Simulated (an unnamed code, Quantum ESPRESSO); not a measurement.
# Complex bands of TlCl, caesium chloride type, lattice constant set to 3.851 Å, part 2 of 4

Aim: how fast states decay in the gap of TlCl, caesium chloride type, lattice constant set to 3.851 Å.

Quantum ESPRESSO 7.5; plane-wave DFT, LDA, GBRV ultrasoft pseudopotentials; cross-check by the unnamed code with PAW datasets.

So far. Step 2 (Self-consistent run): The run needed 9 iterations to bring the estimated error under 1e-09 Ry.

The structure was built from a prototype and need not be the compound's stable phase.

## Step 3: Complex bands with pwcond.x

Level of this step: complex band structure by pwcond; plane-wave DFT, LDA, GBRV ultrasoft pseudopotentials (Quantum ESPRESSO).

ikind = 0 solves one period of the crystal for all kz, real and complex, at each energy and k across. ewind and epsproj trim the two-dimensional plane-wave basis; nz1 sets the subslabs.

cbs.in

```
&inputcond
  outdir = './out'
  prefixl = 'scf'
  band_file = 'cbs'
  ikind = 0
  ewind = 4.0
  epsproj = 1e-05
  nz1 = 7
  energy0 = 7.44
  denergy = -0.24
/
4
  0.00000000 0.00000000 1.00000000
  0.50000000 0.00000000 1.00000000
  0.50000000 0.50000000 1.00000000
  0.25000000 0.00000000 1.00000000
40
```

On the command line:

```console
$ OMP_NUM_THREADS=1 mpirun -n 2 pwcond.x -in cbs.in > cbs.out
```

What it wrote:

```text
[banner, memory and clock lines left out]
Program PWCOND v.7.5 starts

          URL

     ./out/scf.save/

     IMPORTANT: XC functional enforced from input :
     Exchange-correlation= PZ
                           (   1   1   0   0   0   0   0)
     Any further DFT definition will be discarded
     Please, verify this is what you really want

     Check: negative core charge=   -0.000007

     negative rho (up, down):  6.566E-02 0.000E+00
     Reading collected, re-writing distributed wavefunctions

===== INPUT FILE containing the left lead =====

     GEOMETRY:

     lattice parameter (alat)  =       7.2773  a.u.
     the volume                =     385.4048 (a.u.)^3
     the cross section         =      52.9596 (a.u.)^2
     l of the unit cell        =       1.0000 (alat)
     number of atoms/cell      =            2
     number of atomic types    =            2

     crystal axes: (cart. coord. in units of alat)
               a(1) = (  1.0000  0.0000  0.0000 )
               a(2) = (  0.0000  1.0000  0.0000 )
               a(3) = (  0.0000  0.0000  1.0000 )

   Cartesian axes

     site n.     atom                  positions (alat units)
          1        Tl     tau(  1)=(  0.0000  0.0000  1.0000  )
          2        Cl     tau(  2)=(  0.5000  0.5000  0.5000  )

     nr1s                      =           30
     nr2s                      =           30
     nr3s                      =           30
     nr1sx                     =           30
     nr2sx                     =           30
     nr3sx                     =           30
     nr1                       =           36
     nr2                       =           36
     nr3                       =           36
     nr1x                      =           36
     nr2x                      =           36
     nr3x                      =           36

 _______________________________
  Radii of nonlocal spheres:

     type       ibeta     ang. mom.          radius (alat units)
       Tl         1         0                    0.3233
       Tl         2         0                    0.3233
       Tl         3         1                    0.3233
       Tl         4         1                    0.3233
       Tl         5         2                    0.3233
       Tl         6         2                    0.3233
       Cl         1         0                    0.1794
       Cl         2         0                    0.1794
       Cl         3         1                    0.1794
       Cl         4         1                    0.1794
       Cl         5         2                    0.1794
       Cl         6         2                    0.1794
----- General information -----

----- Complex band structure calculation -----

     nrx                       =           30
     nry                       =           30
     nz1                       =            7

     energy0               =         7.4E+00
     denergy               =        -2.4E-01
     nenergy               =         40
     ecut2d                =         4.0E+01
     ewind                 =         4.0E+00
     epsproj               =         1.0E-05

     number of k_|| points=    4
                       cryst. coord.
        k(    1) = (   0.0000000   0.0000000), wk =   0.2500000
        k(    2) = (   0.5000000   0.0000000), wk =   0.2500000
        k(    3) = (   0.5000000   0.5000000), wk =   0.2500000
        k(    4) = (   0.2500000   0.0000000), wk =   0.2500000
----- Information about left lead -----

     nocros                   =           18
     noins                    =           18
     norb                     =           54
     norbf                    =           54
     nrz                      =           30

      iorb      type   ibeta   ang. mom.   m       position (alat)
        1        1       1        0        1   taunew(   1)=(  0.0000  0.0000  0.0000)
        2        1       2        0        1   taunew(   2)=(  0.0000  0.0000  0.0000)
        3        1       3        1        1   taunew(   3)=(  0.0000  0.0000  0.0000)
        4        1       3        1        2   taunew(   4)=(  0.0000  0.0000  0.0000)
        5        1       3        1        3   taunew(   5)=(  0.0000  0.0000  0.0000)
        6        1       4        1        1   taunew(   6)=(  0.0000  0.0000  0.0000)
        7        1       4        1        2   taunew(   7)=(  0.0000  0.0000  0.0000)
        8        1       4        1        3   taunew(   8)=(  0.0000  0.0000  0.0000)
        9        1       5        2        1   taunew(   9)=(  0.0000  0.0000  0.0000)
       10        1       5        2        2   taunew(  10)=(  0.0000  0.0000  0.0000)
       11        1       5        2        3   taunew(  11)=(  0.0000  0.0000  0.0000)
       12        1       5        2        4   taunew(  12)=(  0.0000  0.0000  0.0000)
       13        1       5        2        5   taunew(  13)=(  0.0000  0.0000  0.0000)
       14        1       6        2        1   taunew(  14)=(  0.0000  0.0000  0.0000)
       15        1       6        2        2   taunew(  15)=(  0.0000  0.0000  0.0000)
       16        1       6        2        3   taunew(  16)=(  0.0000  0.0000  0.0000)
       17        1       6        2        4   taunew(  17)=(  0.0000  0.0000  0.0000)
       18        1       6        2        5   taunew(  18)=(  0.0000  0.0000  0.0000)
       19        2       1        0        1   taunew(  19)=(  0.5000  0.5000  0.5000)
       20        2       2        0        1   taunew(  20)=(  0.5000  0.5000  0.5000)
       21        2       3        1        1   taunew(  21)=(  0.5000  0.5000  0.5000)
       22        2       3        1        2   taunew(  22)=(  0.5000  0.5000  0.5000)
       23        2       3        1        3   taunew(  23)=(  0.5000  0.5000  0.5000)
       24        2       4        1        1   taunew(  24)=(  0.5000  0.5000  0.5000)
       25        2       4        1        2   taunew(  25)=(  0.5000  0.5000  0.5000)
       26        2       4        1        3   taunew(  26)=(  0.5000  0.5000  0.5000)
       27        2       5        2        1   taunew(  27)=(  0.5000  0.5000  0.5000)
       28        2       5        2        2   taunew(  28)=(  0.5000  0.5000  0.5000)
       29        2       5        2        3   taunew(  29)=(  0.5000  0.5000  0.5000)
       30        2       5        2        4   taunew(  30)=(  0.5000  0.5000  0.5000)
       31        2       5        2        5   taunew(  31)=(  0.5000  0.5000  0.5000)
       32        2       6        2        1   taunew(  32)=(  0.5000  0.5000  0.5000)
       33        2       6        2        2   taunew(  33)=(  0.5000  0.5000  0.5000)
       34        2       6        2        3   taunew(  34)=(  0.5000  0.5000  0.5000)
       35        2       6        2        4   taunew(  35)=(  0.5000  0.5000  0.5000)
       36        2       6        2        5   taunew(  36)=(  0.5000  0.5000  0.5000)
       37        1       1        0        1   taunew(  37)=(  0.0000  0.0000  1.0000)
       38        1       2        0        1   taunew(  38)=(  0.0000  0.0000  1.0000)
       39        1       3        1        1   taunew(  39)=(  0.0000  0.0000  1.0000)
       40        1       3        1        2   taunew(  40)=(  0.0000  0.0000  1.0000)
       41        1       3        1        3   taunew(  41)=(  0.0000  0.0000  1.0000)
       42        1       4        1        1   taunew(  42)=(  0.0000  0.0000  1.0000)
       43        1       4        1        2   taunew(  43)=(  0.0000  0.0000  1.0000)
       44        1       4        1        3   taunew(  44)=(  0.0000  0.0000  1.0000)
       45        1       5        2        1   taunew(  45)=(  0.0000  0.0000  1.0000)
       46        1       5        2        2   taunew(  46)=(  0.0000  0.0000  1.0000)
       47        1       5        2        3   taunew(  47)=(  0.0000  0.0000  1.0000)
       48        1       5        2        4   taunew(  48)=(  0.0000  0.0000  1.0000)
       49        1       5        2        5   taunew(  49)=(  0.0000  0.0000  1.0000)
       50        1       6        2        1   taunew(  50)=(  0.0000  0.0000  1.0000)
       51        1       6        2        2   taunew(  51)=(  0.0000  0.0000  1.0000)
       52        1       6        2        3   taunew(  52)=(  0.0000  0.0000  1.0000)
       53        1       6        2        4   taunew(  53)=(  0.0000  0.0000  1.0000)
       54        1       6        2        5   taunew(  54)=(  0.0000  0.0000  1.0000)
    k slab    z(k)  z(k+1)     crossing(iorb=1,norb)
    1   0.0000 0.0333 0.0333   111111111111111111000000000000000000000000000000000000
    2   0.0333 0.0667 0.0333   111111111111111111000000000000000000000000000000000000
    3   0.0667 0.1000 0.0333   111111111111111111000000000000000000000000000000000000
    4   0.1000 0.1333 0.0333   111111111111111111000000000000000000000000000000000000
    5   0.1333 0.1667 0.0333   111111111111111111000000000000000000000000000000000000
    6   0.1667 0.2000 0.0333   111111111111111111000000000000000000000000000000000000
    7   0.2000 0.2333 0.0333   111111111111111111000000000000000000000000000000000000
    8   0.2333 0.2667 0.0333   111111111111111111000000000000000000000000000000000000
    9   0.2667 0.3000 0.0333   111111111111111111000000000000000000000000000000000000
   10   0.3000 0.3333 0.0333   111111111111111111111111111111111111000000000000000000
   11   0.3333 0.3667 0.0333   000000000000000000111111111111111111000000000000000000
   12   0.3667 0.4000 0.0333   000000000000000000111111111111111111000000000000000000
   13   0.4000 0.4333 0.0333   000000000000000000111111111111111111000000000000000000
   14   0.4333 0.4667 0.0333   000000000000000000111111111111111111000000000000000000
   15   0.4667 0.5000 0.0333   000000000000000000111111111111111111000000000000000000
   16   0.5000 0.5333 0.0333   000000000000000000111111111111111111000000000000000000
   17   0.5333 0.5667 0.0333   000000000000000000111111111111111111000000000000000000
   18   0.5667 0.6000 0.0333   000000000000000000111111111111111111000000000000000000
   19   0.6000 0.6333 0.0333   000000000000000000111111111111111111000000000000000000
   20   0.6333 0.6667 0.0333   000000000000000000111111111111111111000000000000000000
   21   0.6667 0.7000 0.0333   000000000000000000111111111111111111111111111111111111
   22   0.7000 0.7333 0.0333   000000000000000000000000000000000000111111111111111111
   23   0.7333 0.7667 0.0333   000000000000000000000000000000000000111111111111111111
   24   0.7667 0.8000 0.0333   000000000000000000000000000000000000111111111111111111
   25   0.8000 0.8333 0.0333   000000000000000000000000000000000000111111111111111111
   26   0.8333 0.8667 0.0333   000000000000000000000000000000000000111111111111111111
   27   0.8667 0.9000 0.0333   000000000000000000000000000000000000111111111111111111
   28   0.9000 0.9333 0.0333   000000000000000000000000000000000000111111111111111111
   29   0.9333 0.9667 0.0333   000000000000000000000000000000000000111111111111111111
   30   0.9667 1.0000 0.0333   000000000000000000000000000000000000111111111111111111
 ngper, shell number =          177          27
 ngper, n2d =          177          91
---  E-Ef =    7.4400000  k =    0.0000000   0.0000000
---  ie =          1  ik =          1
 Nchannels of the left tip =            3
 Right moving states:
   k1(2pi/a)   k2(2pi/a)   E-Ef (eV)
  -0.0170856  -0.0000000   7.4400000
  -0.1191832  -0.0000000   7.4400000
  -0.1191832  -0.0000000   7.4400000
 Left moving states:
   k1(2pi/a)   k2(2pi/a)   E-Ef (eV)
   0.0170857  -0.0000000   7.4400000
   0.1191831  -0.0000000   7.4400000
   0.1191831  -0.0000000   7.4400000

---  E-Ef =    7.2000000  k =    0.0000000   0.0000000
---  ie =          2  ik =          1
 Nchannels of the left tip =            3
 Right moving states:
   k1(2pi/a)   k2(2pi/a)   E-Ef (eV)
  -0.0381303  -0.0000000   7.2000000
  -0.1942423  -0.0000000   7.2000000
  -0.1942423  -0.0000000   7.2000000
 Left moving states:
   k1(2pi/a)   k2(2pi/a)   E-Ef (eV)
   0.0381304  -0.0000000   7.2000000
   0.1942422  -0.0000000   7.2000000
   0.1942422  -0.0000000   7.2000000
[... further energies and points left out ...]
---  E-Ef =   -1.6800000  k =    0.2500000   0.0000000
---  ie =         39  ik =          4
 Nchannels of the left tip =            1
 Right moving states:
   k1(2pi/a)   k2(2pi/a)   E-Ef (eV)
  -0.1083694  -0.0000000  -1.6800000
 Left moving states:
   k1(2pi/a)   k2(2pi/a)   E-Ef (eV)
   0.1083694  -0.0000000  -1.6800000

---  E-Ef =   -1.9200000  k =    0.2500000   0.0000000
---  ie =         40  ik =          4
 Nchannels of the left tip =            1
 Right moving states:
   k1(2pi/a)   k2(2pi/a)   E-Ef (eV)
  -0.1603495  -0.0000000  -1.9200000
 Left moving states:
   k1(2pi/a)   k2(2pi/a)   E-Ef (eV)
   0.1603495  -0.0000000  -1.9200000

Note: The following floating-point exceptions are signalling: IEEE_UNDERFLOW_FLAG IEEE_DENORMAL
Note: The following floating-point exceptions are signalling: IEEE_UNDERFLOW_FLAG IEEE_DENORMAL
```

This step gave:

* peak of the smallest κ at the zone centre: 0.155 Å⁻¹
* energy of the peak at the zone centre: 0.72 eV
* peak of the smallest κ at (1/2, 0): 0.232 Å⁻¹
* peak of the smallest κ at (1/2, 1/2): 0.31 Å⁻¹
* peak of the smallest κ at (1/4, 0): 0.453 Å⁻¹

K across = (0, 0) in the cell's reciprocal vectors; values within 0.0025 1/Å of each other count once, columns are sorted by size at each energy, a dash where no further value was kept. The Im kz of the slowest decaying states by energy, zero at the highest filled level of the SCF mesh:

```csv
energy (eV),decay 1 (Å⁻¹),decay 2 (Å⁻¹),decay 3 (Å⁻¹)
-1.92,0.49,0.501,1.39
-1.68,0.314,0.37,0.55
-1.44,0.577,1.41,1.51
-1.20,0.593,1.42,1.50
-0.96,0.15,0.604,1.43
-0.72,0.356,0.612,1.43
-0.48,0.451,0.619,1.44
-0.24,0.512,0.624,1.44
0.00,0.014,0.555,0.627
0.24,0.114,0.587,0.63
0.72,0.155,0.629,0.632
0.96,0.155,0.631,0.643
1.20,0.145,0.63,0.652
1.44,0.126,0.628,0.659
1.68,0.092,0.625,0.662
1.92,0.622,0.663,1.32
2.16,0.618,0.661,1.31
2.40,0.613,0.658,1.30
2.64,0.607,0.652,1.28
2.88,0.601,0.645,1.27
3.12,0.595,0.635,1.25
3.36,0.587,0.623,1.24
3.60,0.579,0.61,1.22
3.84,0.571,0.594,1.21
4.08,0.561,0.576,1.19
4.32,0.551,0.556,1.17
4.56,0.532,0.54,1.14
4.80,0.506,0.529,1.09
5.28,0.439,0.504,0.99
5.52,0.397,0.49,0.937
5.76,0.345,0.475,0.882
6.00,0.276,0.46,0.824
6.24,0.171,0.443,0.762
6.48,0.426,0.695,1
6.72,0.407,0.621,0.978
6.96,0.388,0.537,0.954
7.20,0.368,0.436,0.93
7.44,0.299,0.347,0.904
```

K across = (0, 0) in the cell's reciprocal vectors. Table of Re kz of states that move upwards by energy, zero at the highest filled level of the SCF mesh:

```csv
energy (eV),channel 1 (Å⁻¹),channel 2 (Å⁻¹),channel 3 (Å⁻¹)
-1.92,-,-,-
-1.68,-,-,-
-1.44,0.0542,0.0561,0.0561
-1.20,0.306,0.446,0.446
-0.96,0.424,-,-
-0.72,0.516,-,-
-0.48,0.597,-,-
-0.24,0.677,-,-
0.00,-,-,-
0.24,-,-,-
0.72,-,-,-
0.96,-,-,-
1.20,-,-,-
1.44,-,-,-
1.68,-,-,-
1.92,-0.784,-,-
2.16,-0.706,-,-
2.40,-0.659,-,-
2.64,-0.619,-,-
2.88,-0.583,-,-
3.12,-0.549,-,-
3.36,-0.518,-,-
3.60,-0.487,-,-
3.84,-0.458,-,-
4.08,-0.429,-,-
4.32,-0.401,-,-
4.56,-0.373,-,-
4.80,-0.346,-,-
5.28,-0.292,-,-
5.52,-0.265,-,-
5.76,-0.238,-,-
6.00,-0.210,-,-
6.24,-0.182,-,-
6.48,-0.662,-0.662,-0.154
6.72,-0.525,-0.525,-0.125
6.96,-0.420,-0.420,-0.0944
7.20,-0.317,-0.317,-0.0622
7.44,-0.194,-0.194,-0.0279
```

K across = (1/2, 0) in the cell's reciprocal vectors; values within 0.0025 1/Å of each other count once, columns are sorted by size at each energy, a dash where no further value was kept. The Im kz of the slowest decaying states by energy, zero at the highest filled level of the SCF mesh:

```csv
energy (eV),decay 1 (Å⁻¹),decay 2 (Å⁻¹),decay 3 (Å⁻¹)
-1.92,1.14,1.21,1.29
-1.44,1.03,1.11,1.11
-0.96,0.06,1.08,1.09
-0.48,0.183,0.922,1.05
-0.24,0.208,0.994,1.03
0.00,0.011,0.223,1.02
0.24,0.192,0.23,1.00
0.72,0.227,0.332,0.966
1.20,0.196,0.433,0.929
1.68,0.121,0.526,0.891
2.16,0.632,0.853,0.883
2.64,0.803,0.814,0.839
2.88,0.795,0.816,0.994
3.36,0.757,0.765,0.903
3.84,0.637,0.708,0.718
4.32,0.387,0.644,0.68
4.80,0.072,0.57,0.642
5.28,0.187,0.481,0.603
5.76,0.232,0.365,0.562
6.00,0.244,0.287,0.541
6.48,0.088,0.252,0.495
6.96,0.188,0.241,0.443
7.44,0.209,0.23,0.381
```

K across = (1/2, 1/2) in the cell's reciprocal vectors; values within 0.0025 1/Å of each other count once, columns are sorted by size at each energy, a dash where no further value was kept. Im kz of the slowest decaying states against energy, zero at the highest filled level of the SCF mesh:

```csv
energy (eV),decay 1 (Å⁻¹),decay 2 (Å⁻¹),decay 3 (Å⁻¹)
-1.92,0.054,0.208,1.62
-1.68,0.211,0.248,1.61
-1.20,0.292,0.317,1.59
-0.96,0.01,0.303,0.345
-0.72,0.223,0.309,0.363
-0.24,0.31,0.351,0.38
0.00,0.307,0.381,0.388
0.24,0.3,0.377,0.417
0.72,0.278,0.358,0.458
0.96,0.263,0.342,0.473
1.20,0.245,0.322,0.484
1.68,0.196,0.262,0.5
1.92,0.161,0.218,0.505
2.16,0.114,0.155,0.509
2.64,0.511,1.41,1.56
2.88,0.51,1.39,1.56
3.36,0.505,1.37,1.54
3.60,0.5,1.35,1.54
3.84,0.495,1.34,1.53
4.32,0.481,1.31,1.51
4.56,0.472,1.29,1.51
4.80,0.082,0.462,1.28
5.28,0.222,0.439,1.25
5.52,0.26,0.425,1.23
5.76,0.289,0.411,1.21
6.24,0.333,0.376,1.18
6.48,0.349,0.356,1.16
6.72,0.333,0.362,1.14
7.20,0.279,0.382,1.10
7.44,0.246,0.389,1.08
```

K across = (1/4, 0) in the cell's reciprocal vectors; values within 0.0025 1/Å of each other count once, columns are sorted by size at each energy, a dash where no further value was kept. The Im kz of the slowest decaying states by energy, zero at the highest filled level of the SCF mesh:

```csv
energy (eV),decay 1 (Å⁻¹),decay 2 (Å⁻¹),decay 3 (Å⁻¹)
-1.92,0.154,0.688,1.09
-1.44,0.164,0.433,1.05
-0.96,0.142,0.997,1.28
-0.48,0.567,0.94,1.29
-0.24,0.184,0.641,0.909
0.00,0.264,0.692,0.877
0.24,0.318,0.73,0.843
0.72,0.392,0.774,0.782
1.20,0.435,0.711,0.811
1.68,0.453,0.657,0.827
2.16,0.448,0.612,0.833
2.64,0.419,0.569,0.83
2.88,0.393,0.547,0.826
3.36,0.486,0.492,0.813
3.84,0.408,0.527,0.794
4.32,0.172,0.527,0.769
4.80,0.267,0.493,0.738
5.28,0.086,0.256,0.699
5.76,0.493,0.649,0.654
6.00,0.523,0.617,0.676
6.48,0.537,0.543,0.55
6.96,0.172,0.352,0.489
7.44,0.088,0.423,0.428
```

Routines nest. By routine:

```csv
routine,calls
PWCOND,1
scatter_forw,160
compbs,160
compbs_2,160
init,1
local,4
poten,1
```

(Part 2 of 4 ends here.)

[Logs are printed without paths, hosts, clocks, repeated set-up lines and the standing remarks that a program may print on its own settings, such as how far it seeks lower states.]

[Hosts, paths, dates, database ids (printed as entryN), source tags and the programs' standing remarks are cut or masked in the printed files.]

[Maps of the electrostatic potential energy from the unnamed code leave out the sawtooth potential of an applied field or a dipole correction, so their vacuum need not be flat; planar profiles and work functions include it.]
